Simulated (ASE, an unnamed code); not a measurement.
## 1/2<110> screw dislocation dipole in ZrC (520 atoms): a reference run and its variants

The cell holds 520 atoms: 260 Zr and 260 C. Its edges and angles: a = 61.074 Å, b = 33.261 Å, c = 3.322 Å, α = 92.9°, β = 90.0°, γ = 90.0°. It derives from ZrC (rock-salt). Rock-salt ZrC (a = 4.698 Å), x, y, z along [001], [110], [1-10], 13 x 10 x 1 period; two opposite 1/2<110> screw dislocations along z, half a cell apart on one glide plane, laid by the isotropic elastic field summed over images, cell tilted by half the Burgers vector; not relaxed, displaced by a Gaussian of 0.02 Å.

Geometry: as built.

Reference run: Kohn-Sham DFT, PBE, PAW (set soft_2), plane waves (unnamed code), cutoff 420 eV, k-mesh 1×1×5, fermi-dirac smearing of 0.025 eV.

```
r.m.s. force component                           : 0.43 eV/Å
pressure                                         : 3.169 GPa
spacing of highest filled and lowest empty level : 0.0115 eV
SCF cycles                                       : 14
time                                             : 64 s on 1 × NVIDIA GB200 with 32 threads of Arm Neoverse V2, shared host
```

Q: Estimate how much each variant changes the results, and its time and memory.
- Γ point alone
- support functions low
- cutoff 200 eV

Each row is set against the plane-wave reference (Kohn-Sham DFT, PBE, PAW (set soft_2), plane waves; r.m.s. force component 0.430 eV/Å). Energies are set beside the reference only for runs with its functional, potentials and electron count. The program adds a Pulay correction for the finite basis to its stress, so pressure follows the cutoff otherwise than in a code without one. Times are for 1 × NVIDIA GB200 with 32 threads of Arm Neoverse V2, shared host. The reference's time includes the DOS and grids, which some other runs skip.

```csv
run,"Δ force, r.m.s. (meV/Å)",share of r.m.s. force (%),Δ energy (meV/atom),Δ pressure (GPa),cycles,time,host memory (GiB)
reference,-,-,-,-,14,64 s,18
Γ point alone,386,89.8,604,4.72,10,11 s,5.4
support functions low,0.603,0.140,-1.63,0.0048,11,40 s,2.9
cutoff 200 eV,74.2,17.3,1336,-5.71,14,23 s,11
```

Among numerical settings the force difference runs from 0.60 meV/Å (support functions low) to 386 meV/Å (Γ point alone). Differences between support functions and plane waves include what basis error the plane-wave run still has. The cell is under 6 Å thick along one periodic direction, so every atom has periodic images of itself close by, which move with it and show among its neighbours and in g(r).

[Logs are printed without paths, hosts, clocks, repeated set-up lines and the standing remarks that a program may print on its own settings, such as how far it seeks lower states.]

[Hosts, paths, dates, database ids (printed as entryN), source tags and the programs' standing remarks are cut or masked in the printed files.]
